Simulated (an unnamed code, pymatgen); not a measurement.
## Indexing a powder pattern

A single-phase powder gives the lines below with neutrons of λ = 1.225 Å. Its formula is NiPbS3.

Calculated pattern (pymatgen): kinematic powder neutron diffraction, constant wavelength, bound coherent scattering lengths of natural elements, Lorentz factor 1/(sin² θ cos θ), nuclear scattering alone, no thermal factor. Listed are lines of intensity 0.1 or more between 0° and 70°.

2θ in degrees (relative intensity): 15.609 (4.9), 22.143 (100), 27.207 (9.2), 31.517 (72), 35.353 (4.1), 38.856 (69), 45.173 (75), 48.080 (2.9), 50.860 (43), 53.535 (8.2), 56.120 (35), 58.629 (1.7), 61.073 (65), 65.799 (21), 68.095 (2.8)

Q: What are the crystal system, the lattice parameters and the possible space groups?

Take 1/d² = (2 sin θ/λ)² for each line. The values are whole multiples N of one number, 0.049151 Å⁻², so the metric is cubic with N = h² + k² + l².

| 2θ (°) | 1/d² (Å⁻²) | N | hkl | a = d√N (Å) |
| --- | --- | --- | --- | --- |
| 15.609 | 0.04915 | 1 | 100 | 4.5105 |
| 22.143 | 0.09830 | 2 | 110 | 4.5107 |
| 27.207 | 0.14746 | 3 | 111 | 4.5105 |
| 31.517 | 0.19660 | 4 | 200 | 4.5106 |
| 35.353 | 0.24576 | 5 | 210 | 4.5105 |
| 38.856 | 0.29491 | 6 | 211 | 4.5106 |
| 45.173 | 0.39321 | 8 | 220 | 4.5106 |
| 48.080 | 0.44236 | 9 | 221, 300 | 4.5106 |
| 50.860 | 0.49151 | 10 | 310 | 4.5106 |
| 53.535 | 0.54067 | 11 | 311 | 4.5106 |
| 56.120 | 0.58981 | 12 | 222 | 4.5106 |
| 58.629 | 0.63896 | 13 | 320 | 4.5106 |
| 61.073 | 0.68812 | 14 | 321 | 4.5106 |
| 65.799 | 0.78642 | 16 | 400 | 4.5106 |
| 68.095 | 0.83556 | 17 | 322, 410 | 4.5106 |

Cell: a = 4.5106 Å; volume 91.8 Å³.

In the true structure no condition holds for general hkl: the lattice is primitive. The space group sets no further condition on zones or rows. Absences alone leave P23, Pm-3, P432, P-43m and Pm-3m; intensities must choose among them.

In the model, 1 formula unit of NiPbS3 fills the cell, 18.4 Å³ a site, density 6.55 g/cm³.

The pattern was computed from this structure, NiPbS3, Pm-3m (no. 221):

| site | atom | x | y | z |
| --- | --- | --- | --- | --- |
| 1a | Pb | 0 | 0 | 0 |
| 1b | Ni | 1/2 | 1/2 | 1/2 |
| 3c | S | 1/2 | 1/2 | 0 |

A made-up structure: cell and coordinates come from a PBEsol relaxation of a made-up starting structure.

What the underlying runs cost (NiPbS3), all on 4 threads of Arm Neoverse V1, shared host:

| program | run | level | atoms | k-mesh | cutoff | wall time |
| --- | --- | --- | --- | --- | --- | --- |
| pymatgen | neutron powder pattern | – | – | – | – | 1.4 s |
| unnamed code | cell relaxation | PBEsol, spin-polarised | 5 | 6×6×6 | 420 eV | 20 s |

[A formula made up here can match a known compound.]
